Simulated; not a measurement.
# Cl on Ni(111): change of the work function

Wanted: Δφ(θ) for Cl/Ni(111), starting from the fcc site.

Calculated with an electronic-structure code; plane-wave DFT, PBE, built-in PAW.

## (1) Starting point

The cell holds 4 atoms: 4 Ni. Cell: a = 2.489 Å, b = 2.489 Å, c = 24.097 Å, α = 90.0°, β = 90.0°, γ = 60.0°. Vacuum lies along c.

## (2) The clean slab

The bare slab comes first, as the zero from which every change is counted. The two lowest layers are held at bulk places and the upper ones relax. The dipole correction removes the false field that a one-sided slab makes across the periodic vacuum, so each face gets a flat vacuum level of its own.

input.yaml

```yaml
crystal:
  lattice:
    - [2.4890158698, 0.0, 0.0]
    - [1.2445079349, 2.1555509736, 0.0]
    - [0.0, 0.0, 24.0968188426]
  atoms:
    - { symbol: Ni, position: [0.0, 0.0, 0.3734932839], spin: 0.7 }
    - { symbol: Ni, position: [0.3333333333, 0.3333333333, 0.4578310946], spin: 0.7 }
    - { symbol: Ni, position: [0.6666666667, 0.6666666667, 0.5421689054], spin: 0.7 }
    - { symbol: Ni, position: [0.0, 0.0, 0.6265067161], spin: 0.7 }
magnetization:
  spin_polarized: true
kpoints:
  mp_grid: { grid: [12, 12, 1] }
hamiltonian:
  xc: pbe
scf:
  occupations: { method: fermi_dirac, width: 0.1 }
  convergence: { dr2_threshold: 1.0e-08 }
efield:
  axis: 3
  dipole_correction: true
  ramp_position: 0.97
  ramp_width: 0.06
relax:
  f_tol: 0.02
  max_steps: 60
  constraints: [{ sites: [0, 1] }]
output:
  write_potential: true
  write_density: true
  volumetric_format: npy
```

On the command line:

```sh
$ dft run input.yaml --threads 4 --pin off --max-ram 16384MiB --backend cpu --events-out ev --progress --plain --runs-dir out
```

Numbers of over 12 decimals in the logs are rounded to 6 here.

The program printed:

```text
Engine: dft, aarch64-unknown-linux-gnu
Pseudopotentials: kind: paw
Pseudopotential: Ni, paw, valence charge 18, recommended cutoff 420 eV (normal), Ni.paw
Functional definition: PBE
  parameter kappa = 0.804
  parameter beta = 0.066725
  exchange = pbe_x(kappa = kappa, mu = beta*pi^2/3)
  correlation = pbe_c(beta = beta)
Crystal: 4 atoms, lattice volume = 129.284 Å³
Basis set: ecut = 420 eV, 2439 PW (Γ), exchange–correlation on 36×36×324 points (8 copies of the dense FFT grid, shifted against one another)
Bands: 45, of which v1, the nominal top of the filled ones, is band 36 counted from 1 (35 counted from 0)
Symmetry: 6 space group operations
k-points: 19 of 144 (time reversal used)
Non-local potential: Ni, projectors of the file, l = 0: 3, l = 1: 2, l = 2: 3, l = 3: 1
PAW form: soft (Blöchl's): semilocal exchange-correlation on the pseudo side does not see the compensation charge
PAW one-centre angular grid: Ni, 590 points (default); XC on 64 Gauss nodes
Initial density: superposition of atomic densities (neutral atoms: chi_scale 0, normalization atom)
Starting moments: Σ|m| = 2.8 μB on 4 of 4 sites
Initial wavefunctions: pseudopotential atomic-orbital guess
Functional: x = pbe(κ = 0.804, μ = 0.219515), c = pbe(β = 0.066725)
SCF iter   1: F=—  HF=-23353.905145 eV  |F-HF|=—  |Δ(HF+E_count)|=         —  Δρ=2.86e-2 (↑1.12e-2 ↓2.86e-2)  dr2=2.62e0  dr2_m=2.76e-1  M=2.997 μB ∫|m|=3.146 μB  β_m=1.00  ethr=3.10e-3  p=0.000 e·Å  D=3.58e-13 V/Å  ΔV_dip=-0.00 eV  dr2_dipole=4.80e-7  V_vac-E_F(+/−)=7.25/7.25 eV  ⟨swp⟩=10.9  Hψ=8806  notcnv=0  defer=16
Mixer restart at iter 1: flushing history
efield: sawtooth ramp at fractional position 0.9700 (set: `efield.ramp_position`, or a place that a band, a saddle search or an elastic batch's reference lends), width 0.0600; the density the first Hamiltonian is built on has a dipole p = 0.000 e·Å; the dipole correction subtracts the counter field D = 3.58e-13 V/Å, which shifts the + side's vacuum level by -0.00 eV against the − side's; the planar-averaged density in the ramp window peaks in size at 7.6e-6 e/Å³
preconditioner: auto → LDOS  [metal: Δε(μ)=0.005 eV  Ē_g=7.174 eV  σ=0.100 eV  W_gap=0.01  n_scr=18 (ndim 8)  ℏωp=20.7 eV  f_vac=0.604  D(μ)=7.90/eV (n_scr^D=102)]
spin=Collinear: LDOS preconditioning applied to the charge; magnetization (m = ρ↑ − ρ↓) channel mixes plain (no charge-response kernel on spin).
SCF iter   2: F=—  HF=-23354.537091 eV  |F-HF|=—  |Δ(HF+E_count)|=   6.32e-1  Δρ=1.21e-2 (↑1.21e-2 ↓9.37e-3)  dr2=4.70e-1  dr2_m=6.08e-3  M=2.950 μB ∫|m|=3.239 μB  β_m=0.32  ethr=3.10e-3  p=-0.000 e·Å  D=-1.18e-5 V/Å  ΔV_dip=0.00 eV  dr2_dipole=1.68e-7  V_vac-E_F(+/−)=6.45/6.45 eV  ⟨swp⟩=2.3  Hψ=2954  notcnv=0  defer=39
density mixer auto → msr1: a metal under ldos (density of states about μ 3.85 of a free-electron gas's, 18 screened modes)
SCF iter   3: F=—  HF=-23355.900691 eV  |F-HF|=—  |Δ(HF+E_count)|=    1.36e0  Δρ=6.31e-3 (↑6.31e-3 ↓4.98e-3)  dr2=1.22e-1  dr2_m=5.55e-3  M=2.942 μB ∫|m|=3.263 μB  β_m=0.52  ethr=6.53e-4  p=-0.000 e·Å  D=-2.13e-7 V/Å  ΔV_dip=0.00 eV  dr2_dipole=6.03e-9  V_vac-E_F(+/−)=6.01/6.01 eV  ⟨swp⟩=3.0  Hψ=2841  notcnv=0  defer=40
SCF iter   4: F=—  HF=-23357.393574 eV  |F-HF|=—  |Δ(HF+E_count)|=         —  Δρ=6.98e-3 (↑4.12e-3 ↓6.98e-3)  dr2=1.03e-1  dr2_m=3.75e-3  M=2.826 μB ∫|m|=3.215 μB  β_m=0.52  ethr=1.70e-4  p=-0.000 e·Å  D=-2.46e-6 V/Å  ΔV_dip=0.00 eV  dr2_dipole=3.15e-9  V_vac-E_F(+/−)=5.44/5.44 eV  ⟨swp⟩=3.7  Hψ=3872  notcnv=0  defer=38
SCF iter   5: F=—  HF=-23357.642354 eV  |F-HF|=—  |Δ(HF+E_count)|=   2.49e-1  Δρ=4.88e-3 (↑1.50e-3 ↓4.88e-3)  dr2=3.19e-2  dr2_m=5.57e-3  M=2.736 μB ∫|m|=3.135 μB  β_m=0.76  ethr=1.43e-4  p=0.000 e·Å  D=1.02e-6 V/Å  ΔV_dip=-0.00 eV  dr2_dipole=4.32e-9  V_vac-E_F(+/−)=5.26/5.26 eV  ⟨swp⟩=2.4  Hψ=2763  notcnv=0  defer=40
SCF iter   6: F=—  HF=-23357.693928 eV  |F-HF|=—  |Δ(HF+E_count)|=   5.16e-2  Δρ=2.88e-3 (↑1.47e-3 ↓2.88e-3)  dr2=1.26e-2  dr2_m=1.52e-3  M=2.669 μB ∫|m|=3.070 μB  β_m=0.86  ethr=4.44e-5  p=-0.000 e·Å  D=-5.89e-6 V/Å  ΔV_dip=0.00 eV  dr2_dipole=2.14e-8  V_vac-E_F(+/−)=5.15/5.15 eV  ⟨swp⟩=2.2  Hψ=2708  notcnv=0  defer=40
SCF iter   7: F=—  HF=-23357.694448 eV  |F-HF|=—  |Δ(HF+E_count)|=   5.20e-4  Δρ=2.31e-3 (↑1.35e-3 ↓2.31e-3)  dr2=9.68e-3  dr2_m=5.46e-4  M=2.662 μB ∫|m|=3.065 μB  β_m=0.72  ethr=1.75e-5  p=0.000 e·Å  D=1.37e-5 V/Å  ΔV_dip=-0.00 eV  dr2_dipole=5.06e-8  V_vac-E_F(+/−)=5.06/5.06 eV  ⟨swp⟩=2.7  Hψ=3609  notcnv=0  defer=46
SCF iter   8: F=—  HF=-23357.693229 eV  |F-HF|=—  |Δ(HF+E_count)|=   1.22e-3  Δρ=4.06e-4 (↑1.85e-4 ↓4.06e-4)  dr2=3.64e-4  dr2_m=1.71e-5  M=2.660 μB ∫|m|=3.064 μB  β_m=0.68  ethr=1.34e-5  p=-0.000 e·Å  D=-3.62e-6 V/Å  ΔV_dip=0.00 eV  dr2_dipole=1.02e-8  V_vac-E_F(+/−)=5.09/5.09 eV  ⟨swp⟩=2.0  Hψ=2577  notcnv=0  defer=48
SCF iter   9: F=—  HF=-23357.693190 eV  |F-HF|=—  |Δ(HF+E_count)|=   3.90e-5  Δρ=1.79e-4 (↑7.00e-5 ↓1.79e-4)  dr2=3.02e-5  dr2_m=1.70e-5  M=2.661 μB ∫|m|=3.067 μB  β_m=0.69  ethr=5.05e-7  p=0.000 e·Å  D=3.89e-6 V/Å  ΔV_dip=-0.00 eV  dr2_dipole=1.53e-8  V_vac-E_F(+/−)=5.09/5.09 eV  ⟨swp⟩=3.2  Hψ=3585  notcnv=0  defer=48
SCF iter  10: F=—  HF=-23357.693186 eV  |F-HF|=—  |Δ(HF+E_count)|=   3.73e-6  Δρ=5.06e-5 (↑4.29e-5 ↓5.06e-5)  dr2=1.84e-6  dr2_m=2.32e-6  M=2.661 μB ∫|m|=3.067 μB  β_m=0.80  ethr=4.19e-8  p=-0.000 e·Å  D=-3.67e-6 V/Å  ΔV_dip=0.00 eV  dr2_dipole=5.53e-9  V_vac-E_F(+/−)=5.08/5.08 eV  ⟨swp⟩=2.1  Hψ=2621  notcnv=0  defer=48
SCF iter  11: F=—  HF=-23357.693187 eV  |F-HF|=—  |Δ(HF+E_count)|=   9.70e-7  Δρ=2.05e-5 (↑1.28e-5 ↓2.05e-5)  dr2=6.07e-7  dr2_m=1.91e-7  M=2.661 μB ∫|m|=3.067 μB  β_m=0.87  ethr=2.55e-9  p=0.000 e·Å  D=7.88e-6 V/Å  ΔV_dip=-0.00 eV  dr2_dipole=2.87e-8  V_vac-E_F(+/−)=5.08/5.08 eV  ⟨swp⟩=2.1  Hψ=2535  notcnv=0  defer=48
SCF iter  12: F=—  HF=-23357.693187 eV  |F-HF|=—  |Δ(HF+E_count)|=   2.51e-7  Δρ=1.80e-5 (↑1.51e-5 ↓1.80e-5)  dr2=9.33e-7  dr2_m=1.72e-8  M=2.661 μB ∫|m|=3.067 μB  β_m=0.65  ethr=8.43e-10  p=-0.000 e·Å  D=-1.24e-5 V/Å  ΔV_dip=0.00 eV  dr2_dipole=7.47e-8  V_vac-E_F(+/−)=5.08/5.08 eV  ⟨swp⟩=2.5  Hψ=3401  notcnv=0  defer=48
SCF iter  13: F=—  HF=-23357.693187 eV  |F-HF|=—  |Δ(HF+E_count)|=   2.13e-7  Δρ=3.08e-6 (↑2.15e-6 ↓3.08e-6)  dr2=3.91e-8  dr2_m=2.54e-9  M=2.661 μB ∫|m|=3.067 μB  β_m=0.82  ethr=8.43e-10  p=-0.000 e·Å  D=-2.09e-6 V/Å  ΔV_dip=0.00 eV  dr2_dipole=9.96e-9  V_vac-E_F(+/−)=5.08/5.08 eV  ⟨swp⟩=2.1  Hψ=2507  notcnv=0  defer=48
[...]
density mixer auto → msr1: a metal under ldos (density of states about μ 3.54 of a free-electron gas's, 18 screened modes)
SCF iter   3: F=—  HF=-23357.695252 eV  |F-HF|=—  |Δ(HF+E_count)|=   3.47e-6  Δρ=3.61e-4 (↑3.61e-4 ↓2.26e-4)  dr2=1.98e-4  dr2_m=3.76e-5  M=2.664 μB ∫|m|=3.069 μB  β_m=0.44  ethr=1.15e-6  p=0.001 e·Å  D=1.05e-3 V/Å  ΔV_dip=-0.03 eV  dr2_dipole=3.96e-5  V_vac-E_F(+/−)=5.05/5.08 eV  ⟨swp⟩=1.8  Hψ=2163  notcnv=0  defer=48
SCF iter   4: F=—  HF=-23357.695307 eV  |F-HF|=—  |Δ(HF+E_count)|=   5.46e-5  Δρ=1.71e-4 (↑1.71e-4 ↓1.57e-4)  dr2=3.30e-5  dr2_m=2.06e-5  M=2.663 μB ∫|m|=3.067 μB  β_m=0.46  ethr=2.74e-7  p=0.001 e·Å  D=8.26e-4 V/Å  ΔV_dip=-0.02 eV  dr2_dipole=2.43e-8  V_vac-E_F(+/−)=5.06/5.08 eV  ⟨swp⟩=1.5  Hψ=1921  notcnv=0  defer=48
SCF iter   5: F=—  HF=-23357.695322 eV  |F-HF|=—  |Δ(HF+E_count)|=   1.50e-5  Δρ=7.39e-5 (↑5.22e-5 ↓7.39e-5)  dr2=5.11e-6  dr2_m=4.02e-6  M=2.662 μB ∫|m|=3.067 μB  β_m=0.61  ethr=4.58e-8  p=0.000 e·Å  D=6.00e-4 V/Å  ΔV_dip=-0.01 eV  dr2_dipole=8.35e-7  V_vac-E_F(+/−)=5.07/5.08 eV  ⟨swp⟩=2.1  Hψ=2952  notcnv=0  defer=48
SCF iter   6: F=—  HF=-23357.695328 eV  |F-HF|=—  |Δ(HF+E_count)|=   6.07e-6  Δρ=4.54e-5 (↑4.33e-5 ↓4.54e-5)  dr2=5.56e-6  dr2_m=7.72e-7  M=2.661 μB ∫|m|=3.066 μB  β_m=0.57  ethr=7.10e-9  p=0.000 e·Å  D=4.49e-4 V/Å  ΔV_dip=-0.01 eV  dr2_dipole=1.56e-7  V_vac-E_F(+/−)=5.07/5.08 eV  ⟨swp⟩=3.1  Hψ=3518  notcnv=0  defer=48
SCF iter   7: F=—  HF=-23357.695328 eV  |F-HF|=—  |Δ(HF+E_count)|=   4.70e-7  Δρ=2.52e-5 (↑2.52e-5 ↓1.49e-5)  dr2=2.59e-6  dr2_m=2.45e-7  M=2.661 μB ∫|m|=3.065 μB  β_m=0.52  ethr=7.10e-9  p=0.000 e·Å  D=3.65e-4 V/Å  ΔV_dip=-0.01 eV  dr2_dipole=9.20e-7  V_vac-E_F(+/−)=5.07/5.08 eV  ⟨swp⟩=2.1  Hψ=2796  notcnv=0  defer=48
SCF iter   8: F=—  HF=-23357.695328 eV  |F-HF|=—  |Δ(HF+E_count)|=   1.08e-7  Δρ=1.02e-5 (↑9.82e-6 ↓1.02e-5)  dr2=4.18e-8  dr2_m=1.01e-7  M=2.661 μB ∫|m|=3.065 μB  β_m=0.69  ethr=3.59e-9  p=0.000 e·Å  D=3.80e-4 V/Å  ΔV_dip=-0.01 eV  dr2_dipole=2.27e-9  V_vac-E_F(+/−)=5.07/5.08 eV  ⟨swp⟩=2.4  Hψ=2355  notcnv=0  defer=48
SCF iter   9: F=—  HF=-23357.695329 eV  |F-HF|=—  |Δ(HF+E_count)|=   1.88e-7  Δρ=4.90e-6 (↑4.07e-6 ↓4.90e-6)  dr2=1.37e-7  dr2_m=1.16e-8  M=2.660 μB ∫|m|=3.065 μB  β_m=0.62  ethr=5.81e-11  p=0.000 e·Å  D=3.76e-4 V/Å  ΔV_dip=-0.01 eV  dr2_dipole=2.33e-9  V_vac-E_F(+/−)=5.07/5.08 eV  ⟨swp⟩=3.1  Hψ=3695  notcnv=0  defer=48
SCF iter  10: F=—  HF=-23357.695329 eV  |F-HF|=—  |Δ(HF+E_count)|=   1.76e-9  Δρ=2.50e-6 (↑2.50e-6 ↓2.27e-6)  dr2=2.53e-8  dr2_m=3.14e-9  M=2.660 μB ∫|m|=3.065 μB  β_m=0.56  ethr=5.81e-11  p=0.000 e·Å  D=3.70e-4 V/Å  ΔV_dip=-0.01 eV  dr2_dipole=7.75e-9  V_vac-E_F(+/−)=5.07/5.08 eV  ⟨swp⟩=2.3  Hψ=3262  notcnv=0  defer=48
SCF iter  11: F=—  HF=-23357.695329 eV  |F-HF|=—  |Δ(HF+E_count)|=   3.96e-9  Δρ=1.37e-6 (↑1.37e-6 ↓1.25e-6)  dr2=3.07e-9  dr2_m=1.07e-9  M=2.660 μB ∫|m|=3.065 μB  β_m=0.56  ethr=3.52e-11  p=0.000 e·Å  D=3.74e-4 V/Å  ΔV_dip=-0.01 eV  dr2_dipole=4.12e-10  V_vac-E_F(+/−)=5.07/5.08 eV  ⟨swp⟩=2.0  Hψ=2494  notcnv=0  defer=48
SCF iter  12: F=—  HF=-23357.695329 eV  |F-HF|=—  |Δ(HF+E_count)|=  3.27e-11  Δρ=9.58e-7 (↑9.58e-7 ↓4.74e-7)  dr2=1.33e-9  dr2_m=5.63e-10  M=2.660 μB ∫|m|=3.065 μB  β_m=0.78  ethr=4.27e-12  p=0.000 e·Å  D=3.75e-4 V/Å  ΔV_dip=-0.01 eV  dr2_dipole=6.93e-11  V_vac-E_F(+/−)=5.07/5.08 eV  ⟨swp⟩=2.1  Hψ=2475  notcnv=0  defer=48
SCF iter  13: F=—  HF=-23357.695329 eV  |F-HF|=—  |Δ(HF+E_count)|=   1.54e-9  Δρ=2.68e-6 (↑4.01e-7 ↓2.68e-6)  dr2=1.69e-8  dr2_m=1.71e-9  M=2.660 μB ∫|m|=3.065 μB  β_m=0.89  ethr=1.84e-12  p=0.000 e·Å  D=3.77e-4 V/Å  ΔV_dip=-0.01 eV  dr2_dipole=1.12e-11  V_vac-E_F(+/−)=5.07/5.08 eV  ⟨swp⟩=2.0  Hψ=2430  notcnv=0  defer=48
SCF iter  14: F=-23357.695329 eV  HF=-23357.695329 eV  |F-HF|=3.15e-9  |Δ(HF+E_count)|=  7.89e-10  Δρ=9.53e-7 (↑4.16e-7 ↓9.53e-7)  dr2=3.21e-9  dr2_m=1.09e-10  M=2.660 μB ∫|m|=3.065 μB  ethr=1.84e-12  p=0.000 e·Å  D=3.78e-4 V/Å  ΔV_dip=-0.01 eV  dr2_dipole=6.19e-10  V_vac-E_F(+/−)=5.07/5.08 eV  ⟨swp⟩=6.3  Hψ=10600  notcnv=0
SCF 3 converged in 14 iterations: F = -23357.695329 eV  dr2 = 3.21e-9
relax step   3: F+E_penalty+E_count = -23357.69532856 eV  Δ(F+E_penalty+E_count) = -7.170e-4 eV  max|allowed force component| = 2.492e-3 eV/Å  Δτ_max = 0.0193 Å  (14 SCF iters, accepted)
NSCF: frozen V_eff on 19 k-points
the band table was solved once a step of the walk had ended and its energy, with any forces and stress, was formed, with the checks that follow a solve (9208 applications of the Hamiltonian). They found nothing against the state; the energy, forces and stress were not computed again (output.eigenvalues in the input reference)
WARN: The output density's exchange-correlation potential varies sharply where the density is thin. Do not read a vacuum level from v_tot or v_xc, or from such a field of the output density. On a cell that repeats whose density bears no net charge and no dipole along the vacuum's axis use v_es (v_loc + v_h of the components); under efield.dipole_correction with no amplitude use v_es + v_field, which holds any externa [...]
SCF converged after 14 iterations
Magnetization: 2.6604 μB (37.3302 up, 34.6698 down)
Absolute magnetization: 3.0681 μB (∫|ρ↑−ρ↓|, with the PAW one-centre terms)
Spin contamination: 0.0397 ħ² per cell (⟨S²⟩ above its minimum at these occupations)
Per-site moments (μB) at R_I (Å): [(0.697093, 1.026719), (0.715500, 1.024444), (0.716982, 1.017614), (0.700574, 1.017614)]
Free energy (F): -23357.695329 eV
Harris-Foulkes:  -23357.695329 eV  (|F-HF|=3.15e-9)
Internal energy: -23357.459514 eV  (E = F + TS)
E sigma→0 (E₀):  -23357.577421 eV
Entropy (-TS):   -0.235815 eV (-58.954 meV/atom)
Fermi energy:    2.806611 eV
Dipole field:    D = 0.000420 V/Å  (p = 0.000300 e·Å, saw-weighted, corrected)
Work function:   Φ+ = 5.0720 eV   Φ− = 5.0821 eV
Levels:          The Fermi level and band energies are counted from a zero that moves with the ramp; work functions are not
--- Per-component energies (eV) ---
  E_band       = -2233.047890
  E_kinetic    = 1126.070206
  E_local      = -172553.846970  (includes V_loc(G=0)·N_el)
  E_nonlocal   = 2547.333296
  E_hartree    = 84594.354199
  E_xc         = -336.334423
  E_vxc        = -433.429848  (∫ρ·V_xc dr)
  E_paw        = -6522.740071  (= ΣΔE_a)
  E_vpaw       = -2107.890488  (= ΣTr[D̂ρ^β])
  E_aug_tail   = 0.002094  (compensation charges beyond the density's cutoff)
  E_efield     = 0.000000  (sawtooth field / dipole correction)
  E_vefield    = 0.000307  (∫n·V_field dr)
  E_ewald      = 67787.702154
  E_smearing   = -0.235815  (= −TS)
  E_closure    = -0.000000  (closes the sum)
  Σ components = -23357.695329   (vs F -23357.695329, Δ=0.00e0)
--- Forces (eV/Å), atoms counted from 1 ---
  atom   1  Ni    -0.00000000    -0.00000000     0.14360102
  atom   2  Ni    -0.00000000     0.00000000    -0.14452175
  atom   3  Ni     0.00000000    -0.00000000    -0.00158484
  atom   4  Ni     0.00000000     0.00000000     0.00249224
  max |Σ_I F_I| component: 1.33e-5 eV/Å
--- Band table (eV; the first three rows and the last of 38) ---
  k-point 0 ↑: bands = [... 32 lower, 1.4980, 1.6464, 1.6464, 2.0208, 2.0208, 2.1301, 2.1788, 2.1788, ... 5 higher]
  k-point 1 ↑: bands = [... 32 lower, 1.4402, 1.5080, 1.6627, 1.6938, 1.8504, 2.0182, 2.1827, 2.7997, ... 5 higher]
  k-point 2 ↑: bands = [... 32 lower, 1.2167, 1.3936, 1.5035, 1.6730, 2.0108, 2.1822, 2.1914, 3.6577, ... 5 higher]
  k-point 18 ↓: bands = [... 32 lower, 2.7441, 2.8850, 2.8850, 2.8927, 7.8453, 8.0826, 8.0958, 8.8517, ... 5 higher]
--- Relaxed structure (3 steps of the walk, 3 accepted, 0 SCFs on fresh bases) ---
  F+E_penalty+E_count = -23357.69532856 eV   max|allowed force component| = 2.492e-3 eV/Å
  atoms:
    - { symbol: Ni, position: [0.0, 0.0, 0.373493] }
    - { symbol: Ni, position: [0.333333, 0.333333, 0.4578310946] }
    - { symbol: Ni, position: [0.666667, 0.666667, 0.541888] }
    - { symbol: Ni, position: [0, 0.0, 0.625102] }
```

Run time: 27 s. Hardware: 4 threads of Arm Neoverse V1, shared host; peak memory 0.53 GiB; 1.7 min of CPU time.

Step by step:

```tsv
step	energy less that of the first step (eV)	largest force component (eV/Å)
1	0.0000	0.1468
2	-0.0014	0.0868
3	-0.0021	0.0025
```

The run keeps the 6 symmetry operations that it works with, so distortions that break them were not tested.

The atoms that moved most (Å):

```tsv
atom	dx	dy	dz	length
Ni4	0.000	0.000	-0.034	0.034
Ni3	0.000	0.000	-0.007	0.007
```

The relaxed structure:

```xyz
4
Lattice="2.4890 0.0000 0.0000 1.2445 2.1556 0.0000 0.0000 0.0000 24.0968" Properties=species:S:1:pos:R:3
Ni    0.0000    0.0000    9.0000
Ni    1.2445    0.7185   11.0323
Ni    2.4890    1.4370   13.0578
Ni    0.0000    0.0000   15.0630
```

This step gave:

* energy at zero smearing: -23357.5774 eV
* total moment: 2.660 μB
* site moments: 0.6971, 0.7155, 0.7170, 0.7006 μB
* work function, upper face: 5.072 eV
* dipole along the normal: 3.00e-4 e·Å

Running mean over 2.032 Å of the planar mean; the ramp of the sawtooth is left out. Electron's electrostatic potential energy less the Fermi level against z:

z (Å), electron's electrostatic potential energy less the Fermi level (eV) and a bar from the least value:
```
      3.0        5.1 ##############################
      3.5        5.1 ##############################
      4.0        5.1 ##############################
      4.5        5.1 ##############################
      5.0        5.1 ##############################
      5.5        5.1 ##############################
      6.0        5.0 ##############################
      6.5        4.9 ##############################
      7.0        4.4 #############################
      7.5        2.2 #########################
      8.0       -3.2 ##############
      8.5       -8.4 ####
      9.0      -10.0 #
      9.5      -10.3 #
     10.0      -10.3 #
     10.5      -10.4 #
     11.0      -10.4 
     11.5      -10.4 
     12.0      -10.5 
     12.5      -10.5 
     13.0      -10.4 
     13.5      -10.5 
     14.0      -10.6 
     14.5      -10.5 
     15.0      -10.2 #
     15.5       -8.8 ####
     16.0       -4.0 #############
     16.5        1.7 ########################
     17.0        4.3 ############################
     17.5        4.9 ##############################
     18.0        5.0 ##############################
     18.5        5.1 ##############################
     19.0        5.1 ##############################
     19.5        5.1 ##############################
     20.0        5.1 ##############################
     20.5        5.1 ##############################
     21.0        5.1 ##############################
```

Site moment by atom:

```tsv
atom	site moment (μB)
Ni1	0.697
Ni2	0.716
Ni3	0.717
Ni4	0.701
```

The relaxation took 3 steps and lowered the energy by 0.0021 eV; the largest force on the free atoms ends at 0.0025 eV/Å.

The work function of the upper face is 5.07 eV.

(Continued in part 2 of 4.)

[Logs are printed without paths, hosts, clocks, repeated set-up lines and the standing remarks that a program may print on its own settings, such as how far it seeks lower states.]

[Hosts, paths, dates, database ids (printed as entryN), source tags and the programs' standing remarks are cut or masked in the printed files.]

[Maps of the electrostatic potential energy from the program leave out the sawtooth potential of an applied field or a dipole correction, so their vacuum need not be flat; planar profiles and work functions include it.]
